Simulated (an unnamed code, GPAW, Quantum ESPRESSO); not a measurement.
# Photoemission of O bridging a bond of graphene in every 14 sites, part 5 of 9

Wanted: the XPS lines and the band structure of O bridging a bond of graphene in every 14 sites.

unnamed code, Quantum ESPRESSO 7.5 and GPAW 26.7.0; DFT, PBE, plane-wave PAW, default files, scalar-relativistic (the session's first sound run).

So far, work function, upper face (eV): step 2 (the plain sheet) 4.25; step 3 (relaxation) 5.29; step 4 (bands, DOS and potential) 5.27.

### Step 5. Quantum ESPRESSO: self-consistent run

This step: DFT, PBE, plane waves, ultrasoft GBRV pseudopotentials, scalar-relativistic (Quantum ESPRESSO 7.5).

The main run's cell is run in Quantum ESPRESSO, with other potentials, to see which digits hang on the program.

The input, scf.in:

```
&control
  calculation = 'scf'
  prefix = 'pes'
  outdir = './tmp'
  pseudo_dir = './pp'
  tprnfor = .true.
  tefield = .true.
  dipfield = .true.
/
&system
  ibrav = 0
  nat = 15
  ntyp = 3
  ecutwfc = 40.0
  ecutrho = 200.0
  occupations = 'smearing'
  nbnd = 45
  smearing = 'fd'
  degauss = 0.0022
  nspin = 2
  starting_magnetization(1) = 0.05
  starting_magnetization(2) = 0.075
  edir = 3
  emaxpos = 0.98
  eopreg = 0.04
  eamp = 0.0
/
&electrons
  conv_thr = 9e-08
  mixing_beta = 0.3
  electron_maxstep = 120
  mixing_mode = 'local-TF'
/
ATOMIC_SPECIES
O 15.9990 o_pbe_v1.2.uspp.F.UPF
C 12.0110 c_pbe_v1.2.uspp.F.UPF
C1 12.0110 c_pbe_v1.2.uspp.F.UPF
CELL_PARAMETERS angstrom
 6.167500000 2.136484671 0.000000000
 -4.934000000 4.272969342 0.000000000
 0.000000000 0.000000000 15.319803557
ATOMIC_POSITIONS crystal
O 0.642478407 0.927677838 0.555879062
C 0.190221918 0.239360692 0.452379909
C 0.620479834 0.523176976 0.455990040
C 0.904155606 0.378401665 0.454466094
C 0.813297748 0.757634674 0.458072474
C1 0.094785176 0.615884271 0.452396110
C1 0.380847445 0.476837688 0.454473735
C 0.328022570 0.660391249 0.456799462
C1 0.238384721 0.048072918 0.454032996
C 0.046617943 0.807164295 0.454058661
C 0.956970170 0.194830395 0.456788923
C1 0.664487377 0.332042564 0.455973838
C 0.767499276 0.952627820 0.473855832
C 0.471703963 0.097587610 0.458022174
C 0.517486139 0.902594067 0.473834751
K_POINTS automatic
12 12 1 0 0 0
```

On the command line:

```sh
OMP_NUM_THREADS=1 mpirun -n 8 pw.x -nk 8 -in scf.in > scf.out
```

Log:

```text
Program PWSCF v.7.5 starts

     This program is part of the open-source Quantum ESPRESSO suite
     for quantum simulation of materials; please cite
         "P. Giannozzi et al., J. Phys.:Condens. Matter 21 395502 (2009);
         "P. Giannozzi et al., J. Phys.:Condens. Matter 29 465901 (2017);
         "P. Giannozzi et al., J. Chem. Phys. 152 154105 (2020);
          URL
     in publications or presentations arising from this work. More details at

     Parallel version (MPI & OpenMP), running on       8 processor cores
     Number of MPI processes:                 8
     Threads/MPI process:                     1

     MPI processes distributed on     1 nodes
     51548 MiB available memory on the printing compute node when the environment starts

     Current dimensions of program PWSCF are:
     Max number of different atomic species (ntypx) = 10
     Max number of k-points (npk) =  40000
     Max angular momentum in pseudopotentials (lmaxx) =  4
     Presently no symmetry can be used with electric field

     K-points division:     npool     =       8
     Subspace diagonalization in iterative solution of the eigenvalue problem:
     a serial algorithm will be used

     G-vector sticks info
     --------------------
     sticks:   dense  smooth     PW     G-vecs:    dense   smooth      PW
     Sum        2095    1663    499               182141   130239   20541

     Using Slab Decomposition

     bravais-lattice index     =            0
     lattice parameter (alat)  =      12.3344  a.u.
     unit-cell volume          =    3814.3169 (a.u.)^3
     number of atoms/cell      =           15
     number of atomic types    =            3
     number of electrons       =        62.00
     number of Kohn-Sham states=           45
     kinetic-energy cutoff     =      40.0000  Ry
     charge density cutoff     =     200.0000  Ry
     scf convergence threshold =      9.0E-08
     mixing beta               =       0.3000
     number of iterations used =            8  local-TF  mixing
     Exchange-correlation= SLA  PW   PBE  PBE
                           (   1   4   3   4   0   0   0)

     celldm(1)=  12.334372  celldm(2)=   0.000000  celldm(3)=   0.000000
     celldm(4)=   0.000000  celldm(5)=   0.000000  celldm(6)=   0.000000

     crystal axes: (cart. coord. in units of alat)
               a(1) = (   0.944911   0.327327   0.000000 )
               a(2) = (  -0.755929   0.654654   0.000000 )
               a(3) = (   0.000000   0.000000   2.347119 )

     reciprocal axes: (cart. coord. in units 2 pi/alat)
               b(1) = (  0.755929  0.872872 -0.000000 )
               b(2) = ( -0.377964  1.091089  0.000000 )
               b(3) = (  0.000000 -0.000000  0.426054 )

     PseudoPot. # 1 for O  read from file:
     ./pp/o_pbe_v1.2.uspp.F.UPF
     Pseudo is Ultrasoft + core correction, Zval =  6.0
     Generated by new atomic code, or converted to UPF format
     Using radial grid of  737 points,  5 beta functions with:
                l(1) =   0
                l(2) =   0
                l(3) =   1
                l(4) =   1
                l(5) =   2
     Q(r) pseudized with  8 coefficients,  rinner =    0.900   0.900   0.900
                                                       0.900   0.900

     PseudoPot. # 2 for C  read from file:
     ./pp/c_pbe_v1.2.uspp.F.UPF
     Pseudo is Ultrasoft + core correction, Zval =  4.0
     Generated by new atomic code, or converted to UPF format
     Using radial grid of  721 points,  4 beta functions with:
                l(1) =   0
                l(2) =   0
                l(3) =   1
                l(4) =   1
     Q(r) pseudized with  8 coefficients,  rinner =    1.100   1.100   1.100

     PseudoPot. # 3 for C  read from file:
     ./pp/c_pbe_v1.2.uspp.F.UPF
     Pseudo is Ultrasoft + core correction, Zval =  4.0
     Generated by new atomic code, or converted to UPF format
     Using radial grid of  721 points,  4 beta functions with:
                l(1) =   0
                l(2) =   0
                l(3) =   1
                l(4) =   1
     Q(r) pseudized with  8 coefficients,  rinner =    1.100   1.100   1.100

     atomic species   valence    mass     pseudopotential
     O                 6.00    15.99900     O ( 1.00)
     C                 4.00    12.01100     C ( 1.00)
     C1                4.00    12.01100     C ( 1.00)

     Starting magnetic structure
     atomic species   magnetization
     O               0.050
     C               0.075
     C1              0.000

     No symmetry found

   Cartesian axes

     site n.     atom                  positions (alat units)
         1        O      tau(   1) = (  -0.0941735   0.8176081   1.3047141  )
         2        C      tau(   2) = (  -0.0011969   0.2189631   1.0617893  )
         3        C      tau(   3) = (   0.1908137   0.5455994   1.0702627  )
         4        C      tau(   4) = (   0.5683020   0.5436764   1.0666858  )
         5        C      tau(   5) = (   0.1957762   0.7622025   1.0751504  )
         6        C1     tau(   6) = (  -0.3760012   0.4342166   1.0618273  )
         7        C1     tau(   7) = (  -0.0005884   0.4368251   1.0667037  )
         8        C      tau(   8) = (  -0.1892567   0.5396981   1.0721625  )
         9        C1     tau(   9) = (   0.1889127   0.1095008   1.0656693  )
        10        C      tau(  10) = (  -0.5661090   0.5436724   1.0657295  )
        11        C      tau(  11) = (   0.7569739   0.4407885   1.0721378  )
        12        C1     tau(  12) = (   0.3768810   0.4348774   1.0702247  )
        13        C      tau(  13) = (   0.0050997   0.8748644   1.1121958  )
        14        C      tau(  14) = (   0.3719491   0.2182875   1.0750323  )
        15        C      tau(  15) = (  -0.1933185   0.7602736   1.1121463  )

     number of k points=    74  Fermi-Dirac smearing, width (Ry)=  0.0022
                       cart. coord. in units 2pi/alat
        k(    1) = (   0.0000000   0.0000000   0.0000000), wk =   0.0069444
        k(    2) = (  -0.0314970   0.0909241   0.0000000), wk =   0.0138889
        k(    3) = (  -0.0629941   0.1818482   0.0000000), wk =   0.0138889
        k(    4) = (  -0.0944911   0.2727724   0.0000000), wk =   0.0138889
        k(    5) = (  -0.1259882   0.3636965   0.0000000), wk =   0.0138889
        k(    6) = (  -0.1574852   0.4546206   0.0000000), wk =   0.0138889
        k(    7) = (   0.1889822  -0.5455447   0.0000000), wk =   0.0069444
        k(    8) = (   0.0629941   0.0727393   0.0000000), wk =   0.0138889
[...]
iteration # 15     ecut=    40.00 Ry     beta= 0.30
     Davidson diagonalization with overlap
     c_bands:  1 eigenvalues not converged
     ethr =  4.27E-08,  avg # of iterations =  6.9

     negative rho (up, down):  6.126E-04 6.135E-04

[...]

     total energy              =    -192.94929539 Ry
     estimated scf accuracy    <       0.00002375 Ry

     total magnetization       =    -0.00 Bohr mag/cell
     absolute magnetization    =     0.01 Bohr mag/cell

     iteration # 16     ecut=    40.00 Ry     beta= 0.30
     Davidson diagonalization with overlap
     ethr =  3.83E-08,  avg # of iterations =  2.6

     negative rho (up, down):  5.207E-04 5.213E-04

     Adding external electric field

     Computed dipole along edir(3) :
        Dipole               -0.3251 Ry au,         -0.8263 Debye
        Dipole field         -0.0011 Ry au,

        Potential amp.        0.0595 Ry
        Total length         27.7922 bohr

     Adding external electric field

     Computed dipole along edir(3) :
        Dipole               -0.3251 Ry au,         -0.8263 Debye
        Dipole field         -0.0011 Ry au,

        Potential amp.        0.0595 Ry
        Total length         27.7922 bohr

     total energy              =    -192.94930110 Ry
     estimated scf accuracy    <       0.00000156 Ry

     total magnetization       =     0.00 Bohr mag/cell
     absolute magnetization    =     0.00 Bohr mag/cell

     iteration # 17     ecut=    40.00 Ry     beta= 0.30
     Davidson diagonalization with overlap
     ethr =  2.51E-09,  avg # of iterations =  2.0

     negative rho (up, down):  5.443E-04 5.445E-04

     Adding external electric field

     Computed dipole along edir(3) :
        Dipole               -0.3272 Ry au,         -0.8316 Debye
        Dipole field         -0.0011 Ry au,

        Potential amp.        0.0599 Ry
        Total length         27.7922 bohr

     Adding external electric field

     Computed dipole along edir(3) :
        Dipole               -0.3272 Ry au,         -0.8316 Debye
        Dipole field         -0.0011 Ry au,

        Potential amp.        0.0599 Ry
        Total length         27.7922 bohr

     total energy              =    -192.94930378 Ry
     estimated scf accuracy    <       0.00000066 Ry

     total magnetization       =     0.00 Bohr mag/cell
     absolute magnetization    =     0.00 Bohr mag/cell

     iteration # 18     ecut=    40.00 Ry     beta= 0.30
     Davidson diagonalization with overlap
     ethr =  1.07E-09,  avg # of iterations =  2.3

     negative rho (up, down):  5.770E-04 5.772E-04

     Adding external electric field

     Computed dipole along edir(3) :
        Dipole               -0.3280 Ry au,         -0.8337 Debye
        Dipole field         -0.0011 Ry au,

        Potential amp.        0.0601 Ry
        Total length         27.7922 bohr

     Adding external electric field

     Computed dipole along edir(3) :
        Dipole               -0.3280 Ry au,         -0.8337 Debye
        Dipole field         -0.0011 Ry au,

        Potential amp.        0.0601 Ry
        Total length         27.7922 bohr

     total energy              =    -192.94930425 Ry
     estimated scf accuracy    <       0.00000022 Ry

     total magnetization       =     0.00 Bohr mag/cell
     absolute magnetization    =     0.00 Bohr mag/cell

     iteration # 19     ecut=    40.00 Ry     beta= 0.30
     Davidson diagonalization with overlap
     ethr =  3.56E-10,  avg # of iterations =  2.0

     negative rho (up, down):  5.096E-04 5.096E-04

     Adding external electric field

     Computed dipole along edir(3) :
        Dipole               -0.3292 Ry au,         -0.8368 Debye
        Dipole field         -0.0011 Ry au,

        Potential amp.        0.0603 Ry
        Total length         27.7922 bohr

     Adding external electric field

     Computed dipole along edir(3) :
        Dipole               -0.3292 Ry au,         -0.8368 Debye
        Dipole field         -0.0011 Ry au,

        Potential amp.        0.0603 Ry
        Total length         27.7922 bohr

     Magnetic moment per site  (integrated on atomic sphere of radius R)
     atom   1 (R=0.092)  charge=  3.9203  magn=  0.0000
     atom   2 (R=0.088)  charge=  1.6251  magn= -0.0001
     atom   3 (R=0.088)  charge=  1.6188  magn= -0.0001
     atom   4 (R=0.088)  charge=  1.6198  magn= -0.0001
     atom   5 (R=0.088)  charge=  1.6250  magn=  0.0001
     atom   6 (R=0.088)  charge=  1.6237  magn=  0.0001
     atom   7 (R=0.088)  charge=  1.6196  magn=  0.0001
     atom   8 (R=0.088)  charge=  1.6271  magn= -0.0001
     atom   9 (R=0.088)  charge=  1.6219  magn=  0.0001
     atom  10 (R=0.088)  charge=  1.6220  magn= -0.0001
     atom  11 (R=0.088)  charge=  1.6275  magn=  0.0001
     atom  12 (R=0.088)  charge=  1.6184  magn=  0.0001
     atom  13 (R=0.088)  charge=  1.5833  magn= -0.0000
     atom  14 (R=0.088)  charge=  1.6246  magn= -0.0001
     atom  15 (R=0.088)  charge=  1.5833  magn=  0.0000

     End of self-consistent calculation

     Number of k-points >= 100: set verbosity='high' to print the bands.

     the Fermi energy is    -2.1690 ev

!    total energy              =    -192.94930395 Ry
     estimated scf accuracy    <       0.00000008 Ry
     smearing contrib. (-TS)   =      -0.00008656 Ry
     internal energy E=F+TS    =    -192.94921740 Ry

     The total energy is F=E-TS. E is the sum of the following terms:
     one-electron contribution =   -1321.63978205 Ry
     hartree contribution      =     671.94974062 Ry
     xc contribution           =     -58.18658469 Ry
     ewald contribution        =     514.92705165 Ry
     electric field correction =       0.00035707 Ry

     total magnetization       =     0.00 Bohr mag/cell
     absolute magnetization    =     0.00 Bohr mag/cell

     convergence has been achieved in  19 iterations

     negative rho (up, down):  5.096E-04 5.096E-04

     Forces acting on atoms (cartesian axes, Ry/au):

     atom    1 type  1   force =     0.00006270   -0.00003491    0.00588978
     atom    2 type  2   force =     0.00003744    0.00005334    0.00010152
     atom    3 type  2   force =     0.00064562   -0.00069279   -0.00003499
     atom    4 type  2   force =    -0.00010866   -0.00004104   -0.00001563
     atom    5 type  2   force =     0.00040475    0.00076697   -0.00018773
     atom    6 type  3   force =    -0.00001513   -0.00023556    0.00004831
     atom    7 type  3   force =    -0.00000895   -0.00010236   -0.00007440
     atom    8 type  2   force =    -0.00014176    0.00004836   -0.00031959
     atom    9 type  3   force =     0.00029143    0.00008142    0.00014988
     atom   10 type  2   force =    -0.00034027   -0.00008550    0.00007810
     atom   11 type  2   force =     0.00007951    0.00003644   -0.00028796
     atom   12 type  3   force =    -0.00037425    0.00093437   -0.00007057
     atom   13 type  2   force =     0.00115092    0.00061866   -0.00261990
     atom   14 type  2   force =    -0.00050332   -0.00087351   -0.00012018
     atom   15 type  2   force =    -0.00118002   -0.00047389   -0.00253665

     Total force =     0.007457     Total SCF correction =     0.000300

     XML data file, charge density, pseudopotentials, collected wavefunctions

     Called by init_run:

     Called by electrons:

     Called by c_bands:

     Called by *egterg:

     Called by h_psi:

     General routines

     Parallel routines

=------------------------------------------------------------------------------=
   JOB DONE.
=------------------------------------------------------------------------------=
```

Numbers from this step:

```yaml
free_energy: -2625.2090 eV
fermi_energy: -2.169 eV
```

### Step 6. Quantum ESPRESSO: planar potential

pp.x writes the bare plus Hartree potential and average.x takes its planar mean, whose flat part in the vacuum is the vacuum level.

The input, pp.in:

```
&inputpp
  prefix = 'pes'
  outdir = './tmp'
  filplot = 'v.dat'
  plot_num = 11
/
```

The input, average.in:

```
1
v.dat
1.0
400
3
3.779
```

On the command line:

```sh
OMP_NUM_THREADS=1 pp.x -in pp.in > pp.out
OMP_NUM_THREADS=1 average.x < average.in > average.out
```

Log:

```text
[banner, memory and clock lines left out]
Program POST-PROC v.7.5 starts

          URL

     ./tmp/pes.save/

     IMPORTANT: XC functional enforced from input :
     Exchange-correlation= PBE
                           (   1   4   3   4   0   0   0)
     Any further DFT definition will be discarded
     Please, verify this is what you really want

     G-vector sticks info

     negative rho (up, down):  5.096E-04 5.096E-04

     Adding external electric field

     Computed dipole along edir(3) :
        Dipole               -0.3292 Ry au,         -0.8368 Debye
        Dipole field         -0.0011 Ry au,

        Potential amp.        0.0603 Ry
        Total length         27.7922 bohr

     Adding external electric field

     Computed dipole along edir(3) :
        Dipole               -0.3292 Ry au,         -0.8368 Debye
        Dipole field         -0.0011 Ry au,

        Potential amp.        0.0603 Ry
        Total length         27.7922 bohr

     Calling punch_plot, plot_num =  11

     Adding external electric field

     Computed dipole along edir(3) :
        Dipole               -0.3292 Ry au,         -0.8368 Debye
        Dipole field         -0.0011 Ry au,

        Potential amp.        0.0603 Ry
        Total length         27.7922 bohr

     Writing data to file  v.dat
     Message from routine chdens:
     namelist plot not found or invalid, exiting
```

Hardware: 1 MPI rank.

This step gave:

```
work function, upper face : 5.282 eV
work function, lower face : 4.428 eV
```

From the Fermi level. The planar mean, electrostatic potential by z:

```csv
z (Å),"planar mean, electrostatic potential (eV)"
0.0,4.86
0.5,4.43
1.0,4.43
1.5,4.43
2.0,4.43
2.5,4.43
3.0,4.43
3.5,4.43
4.0,4.43
4.5,4.41
5.0,4.35
5.5,3.99
6.0,2.02
6.5,-8.77
7.0,-27.2
7.5,-10.0
8.0,1.16
8.5,2.15
9.0,4.33
9.5,5.15
10.0,5.26
10.5,5.28
11.0,5.28
11.5,5.28
12.0,5.28
12.5,5.28
13.0,5.28
13.5,5.28
14.0,5.28
14.5,5.28
15.0,5.27
```

(Continued in part 6 of 9.)

[Logs are printed without paths, hosts, clocks, repeated set-up lines and the standing remarks that a program may print on its own settings, such as how far it seeks lower states.]

[Hosts, paths, dates, database ids (printed as entryN), source tags and the programs' standing remarks are cut or masked in the printed files.]

[Maps of the electrostatic potential energy from the unnamed code leave out the sawtooth potential of an applied field or a dipole correction, so their vacuum need not be flat; work functions include it.]
